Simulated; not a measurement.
# What other settings do to the phonons of In2S (model cell, started as antifluorite)

Aim: a phonon run on In2S (model cell, started as antifluorite) at the usual settings, then tests of other inputs against it.

Method: DFT PBEsol, scalar-relativistic, plane waves, PAW.

The structure was built from a prototype and need not be the compound's stable phase.

**1. The structure**

Symmetry: Fm-3m, No. 225, cubic system. Conventional cell: a = 6.978 Å, b = 6.978 Å, c = 6.978 Å, α = 90.00°, β = 90.00°, γ = 90.00°. S has 8 In at 3.02 Å nearest. Nearest to In lie 4 S at 3.02 Å. Farther neighbours and most contacts between anions are not listed.

**2. Zone-centre response**

The cell comes from relaxations at this level that are not shown. The zone centre comes first: it holds the modes that light can see, as far as symmetry allows. No field response is asked, since the mesh shows no gap.

Input file input.yaml:

```yaml
crystal:
  lattice:
    - [0.0, 3.4890740757, 3.4890740757]
    - [3.4890740757, 0.0, 3.4890740757]
    - [3.4890740757, 3.4890740757, 0.0]
  atoms:
    - { symbol: S, position: [0.0, 0.0, 0.0] }
    - { symbol: In, position: [0.25, 0.25, 0.25] }
    - { symbol: In, position: [0.75, 0.75, 0.75] }
kpoints:
  mp_grid: { grid: [10, 10, 10] }
hamiltonian:
  xc: pbesol
scf:
  occupations: { method: methfessel_paxton, width: 0.15 }
output:
  eigenvalues: true
phonons:
  method: dfpt
```

Command:

```console
dft run input.yaml --threads 4 --pin off --max-ram 7168MiB --backend cpu --events-out ev --progress --plain --runs-dir out
```

Numbers of over 12 decimals in the logs are rounded to 6 here.

Log:

```text
zone centre: on kpoints.mp_grid the ground state, and the responses unless they are solved on pairs of k-points, stand on 102 of the mesh's 1000 k-points, reduced under 8 symmetry operations, with k and −k counted as one. Each operation leaves every solved displacement unchanged or reverses it
Engine: dft, x86_64-unknown-linux-gnu
Pseudopotentials: kind: paw
Pseudopotential: S, paw, valence charge 6, recommended cutoff 420 eV (normal), S.paw
Pseudopotential: In, paw, valence charge 13, recommended cutoff 420 eV (normal), In.paw
Functional definition: PBEsol
  exchange = pbesol_x
  correlation = pbesol_c
Crystal: 3 atoms, lattice volume = 84.949 Å³
Basis set: ecut = 420 eV, 1639 PW (Γ), exchange–correlation on 72×72×72 points (8 copies of the dense FFT grid, shifted against one another)
Bands: 20, of which v1, the nominal top of the filled ones, is band 16 counted from 1 (15 counted from 0)
Symmetry: 48 space group operations
k-points: 102 of 1000 (irreducible under 8 space group operations, time reversal used)
Non-local potential: S, projectors of the file, l = 0: 2, l = 1: 2, l = 2: 2
Non-local potential: In, projectors of the file, l = 0: 2, l = 1: 2, l = 2: 2, l = 3: 2
PAW form: soft (Blöchl's): semilocal exchange-correlation on the pseudo side does not see the compensation charge
PAW frozen core: S, regenerated for the run's functional, and the local potential with it (the file was generated under x = pbe(κ = 0.804, μ = 0.219515), c = pbe(β = 0.066725))
PAW frozen core: In, regenerated for the run's functional, and the local potential with it (the file was generated under x = pbe(κ = 0.804, μ = 0.219515), c = pbe(β = 0.066725))
PAW one-centre angular grid: S, 110 points (default); XC on 64 Gauss nodes
PAW one-centre angular grid: In, 590 points (default); XC on 64 Gauss nodes
Initial density: superposition of atomic densities (neutral atoms: chi_scale 0, normalization atom), corrected by the library's trained network
Initial wavefunctions: pseudopotential atomic-orbital guess
Functional: x = pbesol(κ = 0.804, μ = 0.123457), c = pbesol(β = 0.046)
SCF iter   1: F=—  HF=-11935.738563 eV  |F-HF|=—  |Δ(HF+E_count)|=         —  Δρ=4.08e-3  dr2=2.51e-2  ethr=1.77e-3  ⟨swp⟩=5.2  Hψ=9360  notcnv=0
preconditioner: auto → Kerker (q_TF=auto, 2.319 Å⁻¹)  [metal: Δε(μ)=0.072 eV  Ē_g=13.265 eV  σ=0.150 eV  W_gap=0.39  n_scr=14 (ndim 8)  ℏωp=22.8 eV  f_vac=0.034  D(μ)=0.63/eV (n_scr^D=0)]
SCF iter   2: F=—  HF=-11935.730639 eV  |F-HF|=—  |Δ(HF+E_count)|=   7.92e-3  S|Δr|=    0.00e0  Δρ=1.65e-3  dr2=3.18e-3  ethr=7.84e-5  ⟨swp⟩=1.0  Hψ=2859  notcnv=0
SCF iter   3: F=—  HF=-11935.730196 eV  |F-HF|=—  |Δ(HF+E_count)|=   4.42e-4  S|Δr|=    0.00e0  Δρ=4.26e-4  dr2=1.92e-4  ethr=9.92e-6  ⟨swp⟩=2.2  Hψ=3663  notcnv=0
SCF iter   4: F=—  HF=-11935.730279 eV  |F-HF|=—  |Δ(HF+E_count)|=   8.25e-5  S|Δr|=    0.00e0  Δρ=2.27e-4  dr2=8.11e-5  ethr=6.00e-7  ⟨swp⟩=2.3  Hψ=2445  notcnv=0
SCF iter   5: F=—  HF=-11935.730361 eV  |F-HF|=—  |Δ(HF+E_count)|=   8.22e-5  S|Δr|=    0.00e0  Δρ=8.12e-5  dr2=1.55e-5  ethr=2.53e-7  ⟨swp⟩=2.0  Hψ=2543  notcnv=0
SCF iter   6: F=—  HF=-11935.730375 eV  |F-HF|=—  |Δ(HF+E_count)|=   1.33e-5  S|Δr|=    0.00e0  Δρ=2.28e-5  dr2=9.16e-7  ethr=4.83e-8  ⟨swp⟩=2.0  Hψ=2540  notcnv=0
SCF iter   7: F=—  HF=-11935.730375 eV  |F-HF|=—  |Δ(HF+E_count)|=   8.17e-7  S|Δr|=    0.00e0  Δρ=4.59e-6  dr2=1.61e-8  ethr=2.86e-9  ⟨swp⟩=2.0  Hψ=2474  notcnv=0
SCF iter   8: F=—  HF=-11935.730375 eV  |F-HF|=—  |Δ(HF+E_count)|=   1.40e-8  S|Δr|=    0.00e0  Δρ=7.49e-7  dr2=3.38e-10  ethr=5.03e-11  ⟨swp⟩=2.0  Hψ=2640  notcnv=0
SCF iter   9: F=—  HF=-11935.730375 eV  |F-HF|=—  |Δ(HF+E_count)|=   1.12e-9  S|Δr|=    0.00e0  Δρ=1.74e-7  dr2=1.71e-11  ethr=1.06e-12  ⟨swp⟩=2.2  Hψ=3319  notcnv=0
SCF iter  10: F=-11935.730375 eV  HF=-11935.730375 eV  |F-HF|=1.82e-12  |Δ(HF+E_count)|=  2.91e-11  S|Δr|=    0.00e0  Δρ=1.92e-8  dr2=2.42e-13  ethr=1.00e-12  ⟨swp⟩=5.1  Hψ=8829  notcnv=0
SCF 1 converged in 10 iterations: F = -11935.730375 eV  dr2 = 2.42e-13
  greatest PAW one-centre occupation: 0.983 electrons in one spin orbital (limit 2), on the In atom at site 2 (counted from 0), in its partial waves of l = 2
DFPT response loops at Γ: preconditioner auto → Kerker (q_TF=auto, 2.319 Å⁻¹) (partly filled bands, converged f_vac=0.042); β = 1.00, the filter's whole step (`scf.mixing.beta` (0.50) is not read by the response loops under this deck's `scf.mixing.preconditioner`; to damp them name `kerker` or `kerker_dos`, under which they read `scf.mixing.beta`, and type it under 1.00, their step now; both keys bind the ground state too); Broyden in place of MSR1
SCF converged after 10 iterations
Stability not checked: this state was not tested for a lower state beside it, because cold or Methfessel-Paxton smearing, or corrected tetrahedra, fill the levels in a way that the test cannot read (fill_not_monotonic; see scf.lower_state_search)
Free energy (F): -11935.730375 eV
Harris-Foulkes:  -11935.730375 eV  (|F-HF|=1.82e-12)
Internal energy: -11935.729741 eV  (E = F + TS)
E sigma→0 (E₀):  -11935.730217 eV
Entropy (-TS):   -0.000634 eV (-0.211 meV/atom)
Fermi energy:    7.432970 eV
Step filling:    the computed levels leave a gap of 0.0522 eV = 0.3 smearing widths at the electron count; against every level under it full and every level over it empty, smearing changes F+E_penalty+E_count by +0.252 meV and its σ→0 estimate by +0.411 meV
--- Per-component energies (eV) ---
  E_band       = -115.223995
  E_kinetic    = 585.137893
  E_local      = -2640.752873  (includes V_loc(G=0)·N_el)
  E_nonlocal   = 763.763271
  E_hartree    = 1029.774849
  E_xc         = -523.855886
  E_vxc        = -287.253060  (∫ρ·V_xc dr)
  E_paw        = -8742.937674  (= ΣΔE_a)
  E_vpaw       = -595.668977  (= ΣTr[D̂ρ^β])
  E_aug_tail   = 0.000052  (compensation charges beyond the density's cutoff)
  E_ewald      = -2407.393128
  E_core_change = 0.533754  (= ΣΔE_core)
  E_smearing   = -0.000634  (= −TS)
  E_closure    = 0.000000  (closes the sum)
  Σ components = -11935.730375   (vs F -11935.730375, Δ=0.00e0)
--- Band table (eV; the first three rows and the last of 102) ---
  k-point 0: bands = [... 12 lower, 4.4537, 4.4537, 4.4537, 6.4965, 7.8604, 7.8604, 7.8604, 12.4343]
  k-point 1: bands = [... 12 lower, 4.3980, 4.3980, 4.4684, 6.0423, 7.9846, 7.9846, 8.6340, 11.9524]
  k-point 2: bands = [... 12 lower, 4.1225, 4.2675, 4.2675, 6.0691, 8.2732, 8.2732, 9.6566, 11.4460]
  k-point 101: bands = [... 12 lower, 1.6815, 2.9957, 5.9988, 7.0590, 7.3402, 8.5855, 10.8945, 11.5588]
--- Phonons (Γ-DFPT): 2 representative perturbations + reference, on 102 of 1000 k-points (Σ response iterations 6) ---
  k mesh reduced under 8 symmetry operations, with k and −k counted as one. Each operation leaves every solved displacement unchanged or reverses it
  ASR residual: 4.192e-5 → 0.000e0 eV/Å²; symmetrization residual: 3.701e-6 eV/Å²
  ASR residual per site (eV/Å²): 9.26e-6 4.19e-5 4.19e-5
  Γ frequencies (cm⁻¹): 0.00 0.00 0.00 80.55 80.55 80.55 119.76 119.76 119.76
  non-analytic LO–TO correction: not included (Born effective charges unavailable; polar crystals: no LO–TO splitting at Γ)
```

Wall time 10 s (4 threads of Intel Xeon 6975P-C (Granite Rapids), shared host); peak memory 0.99 GiB.

This step gave:

```
volume per atom                                         : 28.32 Å³
gap on the k-mesh                                       : 0 eV
sum-rule residual before enforcement                    : 4.19e-5 eV/Å²
point group                                             : m-3m
highest optical mode at the zone centre (no LO-TO term) : 119.8 cm⁻¹
lowest optical zone-centre mode                         : 80.55 cm⁻¹
```

Patterns of degenerate modes are one choice out of their space. Modes at Γ, with each element's share of the kinetic energy:

```
mode  frequency (cm⁻¹)  symmetry  S %  In %
   1               0.0  acoustic   12    88
   2               0.0  acoustic   12    88
   3               0.0  acoustic   12    88
   4              80.5       T2g    0   100
   5              80.5       T2g    0   100
   6              80.5       T2g    0   100
   7             119.8       T1u   88    12
   8             119.8       T1u   88    12
   9             119.8       T1u   88    12
```

Displacements in mode 5 (80.5 cm⁻¹), the largest set to 1:
```
S1   0.00  0.00  0.00
In2  0.00 -0.75  1.00
In3  0.00  0.75 -1.00
```

Displacements in mode 7 (119.8 cm⁻¹), the largest set to 1:
```
S1   0.00  0.00  1.00
In2  0.00  0.00 -0.14
In3  0.00  0.00 -0.14
```

Before it was imposed, the acoustic sum rule was missed by 4.2e-5 eV/Å². Small misses are needed for a sound result but don't prove that mesh and cutoff are converged. The lowest optical mode is real, 80.5 cm⁻¹.

**3. The dispersion**

Stability and thermal properties need the whole zone. Linear response on a 2×2×2 q mesh gives force constants as far as a supercell of that size would.

input.yaml: that of step 2 with these lines changed.

```diff
@@ -19 +19,8 @@
   method: dfpt
+  qmesh: [2, 2, 2]
+  temperatures: { t_max: 1000, t_step: 50 }
+  qpath:
+    path:
+      - [[0.0, 0.0, 0.0], [0.5, 0.0, 0.5], [0.625, 0.25, 0.625]]
+      - [[0.375, 0.375, 0.75], [0.0, 0.0, 0.0], [0.5, 0.5, 0.5], [0.5, 0.25, 0.75], [0.5, 0.0, 0.5]]
+    npoints: 10
```

Log:

```text
Warning: phonons: the dynamical matrix that this run interpolates holds no multipole term above the dipole-dipole one, and a site of this crystal is no centre of inversion, so its interpolated transverse optical and acoustic branches and sound speeds can stay off near Gamma, and the density of states and the thermodynamics with them. What a run solves at a wave vector of phonons.qpoints, Gamma apart, where the deck admits one, is free of this, and under fd what a larger phonons.supercell samples
[...]
Crystal: 3 atoms, lattice volume = 84.949 Å³
Basis set: ecut = 420 eV, 1639 PW (Γ), exchange–correlation on 72×72×72 points (8 copies of the dense FFT grid, shifted against one another)
Bands: 20, of which v1, the nominal top of the filled ones, is band 16 counted from 1 (15 counted from 0)
Symmetry: 48 space group operations
k-points: 47 of 1000
[...]
SCF iter   1: F=—  HF=-11935.738572 eV  |F-HF|=—  |Δ(HF+E_count)|=         —  Δρ=4.09e-3  dr2=2.52e-2  ethr=1.77e-3  ⟨swp⟩=5.2  Hψ=4302  notcnv=0
[...]
SCF iter  10: F=-11935.730375 eV  HF=-11935.730375 eV  |F-HF|=7.28e-12  |Δ(HF+E_count)|=  2.73e-11  S|Δr|=    0.00e0  Δρ=1.91e-8  dr2=2.38e-13  ethr=1.00e-12  ⟨swp⟩=5.1  Hψ=4026  notcnv=0
SCF 1 converged in 10 iterations: F = -11935.730375 eV  dr2 = 2.38e-13
[...]
iter 1 solved again at ethr=2.86e-7 eV; its pass at ethr=3.10e-3 eV (dr2=9.16e-5 eV) is discarded
SCF iter   1: F=—  HF=-11935.730373 eV  |F-HF|=—  |Δ(HF+E_count)|=         —  Δρ=1.83e-6  dr2=1.44e-9  ethr=2.86e-7  ⟨swp⟩=2.4  Hψ=6477  notcnv=0
eigensolver tolerance schedule: the retry pair's looser diagonalisation over-reported the residual by 63774.59 of it (diagonalisation noise at an unbounded share of the residual, at the tolerance the schedule requests for it); recorded, not acted on — ethr = c·dr2/N_el stays at c = 1.0e-1
[...]
SCF iter   2: F=—  HF=-11935.730375 eV  |F-HF|=—  |Δ(HF+E_count)|=   2.36e-6  S|Δr|=    0.00e0  Δρ=1.26e-6  dr2=7.59e-10  ethr=4.49e-12  ⟨swp⟩=3.6  Hψ=2459  notcnv=0
[...]
SCF iter   6: F=-11935.730375 eV  HF=-11935.730375 eV  |F-HF|=1.82e-12  |Δ(HF+E_count)|=  2.00e-11  S|Δr|=    0.00e0  Δρ=1.29e-7  dr2=7.12e-12  ethr=1.00e-12  ⟨swp⟩=1.0  Hψ=2068  notcnv=0
SCF 2 converged in 6 iterations: F = -11935.730375 eV  dr2 = 7.12e-12
phonons: the bands overlap, so this run is a metal and interpolates without the dipole-dipole term. If the crystal is really an insulator or semiconductor, its LO-TO splitting is missing
NSCF: frozen V_eff on 47 k-points
[...]
DFPT response loops at q = (0, 0, 0) (fractional): preconditioner auto → Kerker (q_TF=auto, 2.319 Å⁻¹) (partly filled bands, converged f_vac=0.042); β = 1.00, the filter's whole step (`scf.mixing.beta` (0.50) is not read by the response loops under this deck's `scf.mixing.preconditioner`; to damp them name `kerker` or `kerker_dos`, under which they read `scf.mixing.beta`, and type it under 1.00, their step now; both keys bind the ground state too); Broyden in place of MSR1
[...]
SCF converged after 10 iterations
[...]
Free energy (F): -11935.730375 eV
[...]
Internal energy: -11935.729741 eV  (E = F + TS)
E sigma→0 (E₀):  -11935.730217 eV
Entropy (-TS):   -0.000634 eV (-0.211 meV/atom)
Fermi energy:    7.432970 eV
[...]
--- Band table (eV; the first three rows and the last of 47) ---
  k-point 0: bands = [... 12 lower, 4.4537, 4.4537, 4.4537, 6.4965, 7.8604, 7.8604, 7.8604, 12.4343]
  k-point 1: bands = [... 12 lower, 4.3980, 4.3980, 4.4684, 6.0423, 7.9846, 7.9846, 8.6340, 11.9524]
  k-point 2: bands = [... 12 lower, 4.1225, 4.2675, 4.2675, 6.0691, 8.2732, 8.2732, 9.6566, 11.4460]
  k-point 46: bands = [... 12 lower, 1.6815, 2.9957, 5.9988, 7.0590, 7.3402, 8.5855, 10.8945, 11.5588]
--- Phonons (Γ-DFPT): 2 representative perturbations + reference (Σ response iterations 6) ---
  ASR residual: 4.203e-5 → 0.000e0 eV/Å²; symmetrization residual: 3.548e-6 eV/Å²
  ASR residual per site (eV/Å²): 1.03e-5 4.20e-5 4.20e-5
  Γ frequencies (cm⁻¹): 0.00 0.00 0.00 80.55 80.55 80.55 119.76 119.76 119.76
--- Phonons (arbitrary-q DFPT): 3 irreducible q on the 2×2×2 mesh ---
  q = [0.0000, 0.0000, 0.0000] (star 1, of the zone-centre solve; hermiticity 4.08e-6, symmetrization 7.23e-12): -0.00 -0.00 0.00 80.55 80.55 80.55 119.76 119.76 119.76
  q = [0.0000, 0.0000, -0.5000] (star 4, 2 solved perturbations on 282 of 1000 k-point pairs; hermiticity 3.98e-6, symmetrization 8.36e-12): -119.58 -52.21 -52.21 61.76 61.76 70.67 78.71 101.11 101.11
  q = [0.0000, -0.5000, -0.5000] (star 3, 4 solved perturbations in 546 linear systems a pass and spin channel, the states on 171 of 1000 k-point pairs; hermiticity 6.23e-6, symmetrization 2.83e-12): -131.30 -131.30 34.55 39.39 39.39 59.41 84.70 100.97 100.97
  sum rule: each row above includes the acoustic sum rule's correction from the zone centre's row sums; it moved no ω² by more than (0.32 cm⁻¹)²
  mesh force constants: q→R imaginary residual 4.62e-17; ASR residual 4.203e-5 → 0.000e0 eV/Å²; symmetrization residual 1.776e-15 eV/Å²
  interpolated dispersion: 62 rows × 9 modes
  density of states and harmonic sums: on the 16×16×16 q-mesh, interpolated from the force constants of a 2×2×2 supercell (no non-analytic term)
  largest difference from the sums on the solved wave vectors: F 1.83e-2 eV, S 3.19e-5 and C_V 1.36e-5 eV/K
  zero-point energy: 0.028854 eV/cell   skipped modes (ω ≤ 0): 394, of them read as no rigid motion or as one in doubt: 391 (2.782e0 modes/cell left out, lowest -131.30 cm⁻¹)   left out of the sums: 3.09e-1 of the cell's modes: C_V's classical limit lies that fraction below 3 k_B per atom; for a crystal, a wire or a layer, F and S can be off by more, and a phonons.interpolated_qmesh denser along its periods is the remedy for the sampling
```

It took 48 s on 4 threads; peak memory 1.5 GiB.

This step gave:

```yaml
sum_rule_residual_before_enforcement: 4.20e-5 eV/Å²
lowest_frequency_on_the_path: -131.3 cm⁻¹
highest_frequency_on_the_path_or_at_a_solved_wavevector: 119.8 cm⁻¹
lowest_mode_on_the_q_mesh_acoustic_modes_at_gamma_apart: -131.3 cm⁻¹
```

Frequencies (cm⁻¹) solved at each irreducible wavevector; negative means imaginary. Frequencies by wavevector, by row:

```
q in reciprocal lattice units  star  mode 1  mode 2  mode 3  mode 4  mode 5  mode 6  mode 7  mode 8  mode 9
                        0 0 0     1       0       0       0    80.5    80.5    80.5   119.8   119.8   119.8
                     0 0 -0.5     4  -119.6   -52.2   -52.2    61.8    61.8    70.7    78.7   101.1   101.1
                  0 -0.5 -0.5     3  -131.3  -131.3    34.5    39.4    39.4    59.4    84.7     101     101
```

Symmetry leaves 3 wavevectors to solve. The lowest mode among them, the acoustic zeros apart, lies at q = (0, -0.5, -0.5) and is imaginary, 131.3i cm⁻¹, so the energy falls along it.

**4. Test: Anderson mixing at beta 1.5**

The change under test: Anderson mixing at beta 1.5. Strong mixing can keep the SCF from settling. Against the base run the input also has no q mesh and a cap on SCF iterations.

input.yaml, the sections that differ from step 3:

```yaml
scf:
  occupations: { method: methfessel_paxton, width: 0.15 }
  max_iter: 100
  mixing: { algorithm: anderson, beta: 1.5, ndim: 1, preconditioner: none }
phonons:
  method: dfpt
# crystal, kpoints, hamiltonian, output: as in step 3
```

Log:

```text
Error: invalid value for `scf.mixing.beta`: must be finite and in (0, 1]; got 1.5
```

Elapsed: 0.02 s, on 4 threads; peak memory 0.15 GiB.

The input was rejected at the start.

The program's message: “Error: invalid value for `scf.mixing.beta`: must be finite and in (0, 1]; got 1.5”

The fault put into the input: mixing far too strong.

[end of part 1 of 2]

[Logs are printed without paths, hosts, clocks, repeated set-up lines and the standing remarks that a program may print on its own settings, such as how far it seeks lower states.]

[Hosts, paths, dates, database ids (printed as entryN), source tags and the programs' standing remarks are cut or masked in the printed files.]
